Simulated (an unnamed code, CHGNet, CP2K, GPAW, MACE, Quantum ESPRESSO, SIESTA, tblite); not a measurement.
**tblite on random packing of Na45P55 (at. %) (65 atoms): settings against a plane-wave reference**

Wanted: tblite inputs and outputs for random packing of Na45P55 (at. %) (65 atoms), checked against a plane-wave reference.

Method: the method is named at each step, in tblite 0.8.0.

## 1. The starting structure

The cell holds 65 atoms: 29 Na and 36 P. Its edges and angles: a = 11.120 Å, b = 11.120 Å, c = 11.120 Å, α = 90.0°, β = 90.0°, γ = 90.0°. 65 atoms (29 Na, 36 P) packed at random in a cube at 2.15 g/cm³ and pushed apart as soft spheres; a start for melting by ab initio MD, not an equilibrated structure. Then every atom was moved at random, 0.05 Å r.m.s. a Cartesian component.

The yardstick, on the same geometry:

| Property | Result |
| --- | --- |
| method | Kohn-Sham DFT, PBE, PAW, plane waves (unnamed code); cutoff 420 eV, Γ point, fermi-dirac smearing of 0.05 eV; PAW set soft_2 |
| r.m.s. force component | 0.7795 eV/Å |
| longest force | 2.919 eV/Å |
| pressure | 3.044 GPa |
| SCF cycles | 11 |
| time | 18 s on 4 threads of Arm Neoverse V1, shared host |
| CPU time | 66 s |

## 2. GFN1-xTB

Method: GFN1-xTB tight binding, diagonalisation.

File run.py:

```python
import numpy as np
from ase.io import read
from tblite.ase import TBLite

atoms = read("structure.xyz")
atoms.calc = TBLite(method="GFN1-xTB", electronic_temperature=580, accuracy=1.0, max_iterations=250, mixer_damping=0.1, verbosity=1)
energy = atoms.get_potential_energy()
forces = atoms.get_forces()
print(f"energy {energy:.6f} eV")
print("forces (eV/A)")
for i, (a, f) in enumerate(zip(atoms, forces)):
    print(f"{i:4d} {a.symbol:2s} {f[0]:10.5f} {f[1]:10.5f} {f[2]:10.5f}")
stress = -atoms.get_stress(voigt=False) * 160.21766
print("stress (GPa, compression positive)")
for row in stress:
    print(" ".join(f"{x:10.4f}" for x in row))
print("charges (e)")
print(np.array2string(atoms.get_charges(), precision=4, suppress_small=True, max_line_width=110, threshold=100000))
```

File structure.xyz:

```xyz
65
Lattice="11.11950 0.00000 0.00000 0.00000 11.11950 0.00000 0.00000 0.00000 11.11950" Properties=species:S:1:pos:R:3 pbc="T T T"
Na 10.77546 8.66354 0.47436
Na 4.80418 0.28655 6.80591
Na 10.49369 0.71209 0.35471
Na 2.33509 11.10126 2.16808
Na 6.15253 8.28036 2.13061
Na 8.01694 3.42447 10.89188
Na 9.86366 3.52210 8.49886
Na 4.56611 3.46317 2.04855
Na 1.15910 9.09842 4.27245
Na 1.43909 1.41785 8.24389
Na 2.20689 0.71587 5.07561
Na 9.02459 1.89209 2.48043
Na 4.08453 9.97786 4.13523
Na 5.32224 3.83589 10.53195
Na 8.00871 0.22795 5.54429
Na 0.44133 2.01986 3.46072
Na 10.70152 0.11108 5.13499
Na 3.57692 10.67550 10.77135
Na 4.05517 7.50911 5.19181
Na 6.59119 8.92518 5.38328
Na 0.30301 6.49034 3.71013
Na 5.84497 5.57721 5.78347
Na 1.46355 9.92838 6.97871
Na 3.42670 8.61583 1.62489
Na 10.04725 10.36871 2.62543
Na 9.41166 7.61441 9.42500
Na 1.45465 9.44946 9.69520
Na 7.80922 0.19593 0.45267
Na 7.12437 3.96110 3.06287
P 5.52750 9.10743 9.99721
P 2.34666 2.68625 10.42620
P 5.12509 0.85298 2.53636
P 5.50237 7.84103 7.36044
P 7.76241 3.27925 5.57042
P 7.38035 6.04089 8.95531
P 10.06493 10.11541 9.52452
P 8.39467 1.25150 8.73659
P 7.85393 8.73448 0.12843
P 10.76078 3.60761 5.85620
P 4.81007 1.18968 9.33382
P 3.39756 2.45819 6.80725
P 8.56524 7.93287 3.82622
P 2.97791 4.50462 9.58156
P 1.99384 2.43473 1.43886
P 8.27502 5.70530 6.56473
P 10.20981 4.23442 3.07365
P 4.93672 5.10819 8.33540
P 3.70391 9.50006 8.43281
P 5.14288 2.07412 5.00544
P 2.91442 4.63416 6.51225
P 8.23054 6.25717 2.47131
P 7.46497 10.28787 3.31784
P 4.07596 5.42865 3.77752
P 1.36014 5.56475 0.64004
P 10.35893 0.13633 7.78621
P 6.60654 2.04710 6.98749
[... 5 atom lines left out ...]
P 10.00344 6.23726 0.87221
P 5.42609 5.73333 1.46911
P 1.72052 6.44420 6.07314
P 2.28028 4.52797 2.62965
```

Launch:

```console
$ OMP_NUM_THREADS=1 python run.py > output.txt
```

The log of the run:

```text
------------------------------------------------------------
  cycle        total energy    energy error   density error
------------------------------------------------------------
      1     -97.74996940448  -9.7720942E+01   4.8558006E-01
      2     -100.8683340453  -3.1183646E+00   4.1585534E-01
      3     -101.5937924972  -7.2545845E-01   3.8100945E-01
      4     -101.8653160148  -2.7152352E-01   3.2011898E-01
      5     -101.8011097988   6.4206216E-02   2.5479093E-01
      6     -102.2101082315  -4.0899843E-01   1.4127654E-01
      7     -102.6930301187  -4.8292189E-01   4.9464142E-02
      8     -102.8001538054  -1.0712369E-01   2.3121943E-02
      9     -102.8074463351  -7.2925297E-03   1.6934512E-02
     10     -102.8088436602  -1.3973251E-03   1.3581419E-02
     11     -102.8104993478  -1.6556876E-03   9.2463603E-03
     12     -102.8120279834  -1.5286356E-03   5.3654553E-03
     13     -102.8121514273  -1.2344389E-04   4.4070534E-03
     14     -102.8121574705  -6.0431798E-06   2.7409687E-03
     15     -102.8121356983   2.1772207E-05   1.4213276E-03
     16     -102.8122163951  -8.0696846E-05   6.8405603E-04
     17     -102.8122263576  -9.9625257E-06   4.4607007E-04
     18     -102.8122271111  -7.5344097E-07   3.1294368E-04
     19     -102.8122275127  -4.0167097E-07   1.2087150E-04
     20     -102.8122279881  -4.7534571E-07   6.5578154E-05
     21     -102.8122280349  -4.6818144E-08   4.5041786E-05
     22     -102.8122280442  -9.3056940E-09   3.0388537E-05
     23     -102.8122280471  -2.8729659E-09   1.4384380E-05
------------------------------------------------------------
energy -2797.663225 eV
forces (eV/A)
   0 Na   -0.00782   -0.55598    0.71435
   1 Na    0.23774   -0.82663    0.64885
   2 Na    1.12844    0.81481   -1.12585
   3 Na   -0.25339    0.46268   -0.14692
   4 Na    0.59960   -0.35616   -0.29233
   5 Na    0.26042    0.30906   -0.26226
   6 Na   -0.19963   -0.18257   -0.22129
   7 Na   -0.51388   -1.08391    0.34233
   8 Na    0.10111   -0.81237   -0.22829
   9 Na    0.24916    0.89243    0.33253
  10 Na    1.38396    1.18946    0.42799
  11 Na   -1.14750    0.46143    0.30838
  12 Na    1.10173    0.72288   -0.21200
  13 Na   -0.29774    0.03922   -0.53030
  14 Na   -0.38584    0.70843    1.10782
  15 Na    0.45431    1.74863   -0.30744
  16 Na   -1.02109    0.07389    1.24938
  17 Na    0.82660    0.74904    0.35103
  18 Na   -0.92666   -0.36641    0.51260
  19 Na    0.77570   -0.42419    0.19231
  20 Na   -0.52399   -0.89721   -0.20059
  21 Na    0.34115   -1.11351    0.37030
  22 Na    0.30587   -0.59475    0.15298
  23 Na    0.02090   -1.44671   -0.45018
[...]
57 P     1.03650    2.13752    1.99866
  58 P     0.43030    0.76525    0.40840
  59 P    -0.83351   -1.93229   -0.90702
  60 P     0.06750    1.57421   -1.36835
  61 P    -0.09837   -1.81545    0.89038
  62 P    -0.04583    0.79773    1.85410
  63 P    -0.48890    0.20923    1.49740
  64 P    -0.97530    0.33690   -0.20990
stress (GPa, compression positive)
   -0.6068     0.1768    -0.0787
    0.1768    -0.3964    -0.6552
   -0.0787    -0.6552    -0.9940
charges (e)
[ 0.2554  0.3706  0.2154  0.0171  0.3735  0.2976  0.3946  0.3951  0.0029  0.3596  0.1652  0.2319  0.1374
  0.3723  0.3754  0.2396  0.162   0.306   0.283   0.3317  0.3806  0.4242  0.2805  0.1835  0.0775  0.4439
  0.3186  0.2966  0.3518 -0.1157 -0.1428 -0.4705 -0.2618 -0.1854 -0.2007 -0.2941 -0.2822 -0.3535 -0.2893
 -0.3564 -0.2418 -0.2852 -0.0512 -0.2385 -0.1543 -0.2605 -0.1073 -0.3157 -0.2065 -0.0593 -0.1211 -0.4699
 -0.2688 -0.0687 -0.1919 -0.1319 -0.2535 -0.2676 -0.2431 -0.1348 -0.1538 -0.1822 -0.3942 -0.1841 -0.105 ]
```

Banners, paths, timers and routine set-up lines are dropped from the logs unmarked, and long logs keep their key lines alone; longer cuts are marked.

Against the reference:

- r.m.s. force component: 0.8961 eV/Å
- r.m.s. difference of force components: 366.5 meV/Å
- longest difference of force vectors: 1114 meV/Å
- force difference over r.m.s. force: 47.01 %
- slope of forces against the reference's: 1.05
- correlation of force components: 0.9136
- pressure: -0.6657 GPa
- pressure difference: -3.71 GPa

Length of the force difference by element (eV/Å):

```tsv
element	atoms	mean	most
Na	29	0.61	1.1
P	36	0.58	1.0
```

A closer look about P35, which bears the longest force: 11 atoms, nearest first, numbered in the order of the input, with positions taken from that point.

```tsv
atom	x	y	z	distance (Å)	Mulliken charge (e)	Fx	Fy	Fz (eV/Å)
P35	0.00	0.00	0.00	0.00	-0.20	-0.77	-1.17	-3.16
P45	0.89	-0.34	-2.39	2.57	-0.15	0.14	-1.09	2.72
Na26	2.03	1.57	0.47	2.61	0.44	-0.60	-0.63	-0.72
P47	-2.44	-0.93	-0.62	2.69	-0.11	-0.13	0.92	-0.74
P33	-1.88	1.80	-1.59	3.05	-0.26	-1.21	0.15	2.92
Na6	0.64	-2.62	1.94	3.32	0.30	0.26	0.31	-0.26
Na14	-2.06	-2.20	1.58	3.40	0.37	-0.30	0.04	-0.53
Na22	-1.54	-0.46	-3.17	3.55	0.42	0.34	-1.11	0.37
Na7	2.48	-2.52	-0.46	3.57	0.39	-0.20	-0.18	-0.22
P38	0.47	2.69	2.29	3.57	-0.35	-1.10	0.02	-1.13
P61	3.48	-0.30	-0.85	3.59	-0.15	0.07	1.57	-1.37
```

Atoms are counted from 1 here, from 0 in the log.

Forces lie 47 % from the reference's.

## 3. Outcome

```
force difference from the reference : tblite GFN1-xTB, 47 %
```

In words: Tight binding differs by 47 % (tblite GFN1-xTB); it is another model, with fitted parameters of its own, and the xTB methods hold dispersion. Its pressure misses by -3.7 GPa. Periodic xTB results under one method name differ between programs and library versions. The electron count is odd in unnamed-code plane waves (reference), and they have no spin polarisation, so the unpaired electron is spread evenly over both spins. The reference's pressure of 3.0 GPa belongs to a cell and atoms that aren't relaxed at this level. The electron count is odd and the run has no spin polarisation, so levels at the top are partly filled by construction. The electronic-structure runs sample only Γ, in a cell whose shortest periodic width is 11 Å, which is coarse for a cell with partly filled levels.

[Also dropped from logs without a mark: logging warnings of Python, and SIESTA's first energy breakdown and zero terms.]

[Logs are printed without paths, hosts, clocks, repeated set-up lines and the standing remarks that a program may print on its own settings, such as how far it seeks lower states.]

[Hosts, paths, dates, database ids (printed as entryN), source tags and the programs' standing remarks are cut or masked in the printed files.]

[This study's Quantum ESPRESSO runs used version 7.5.]
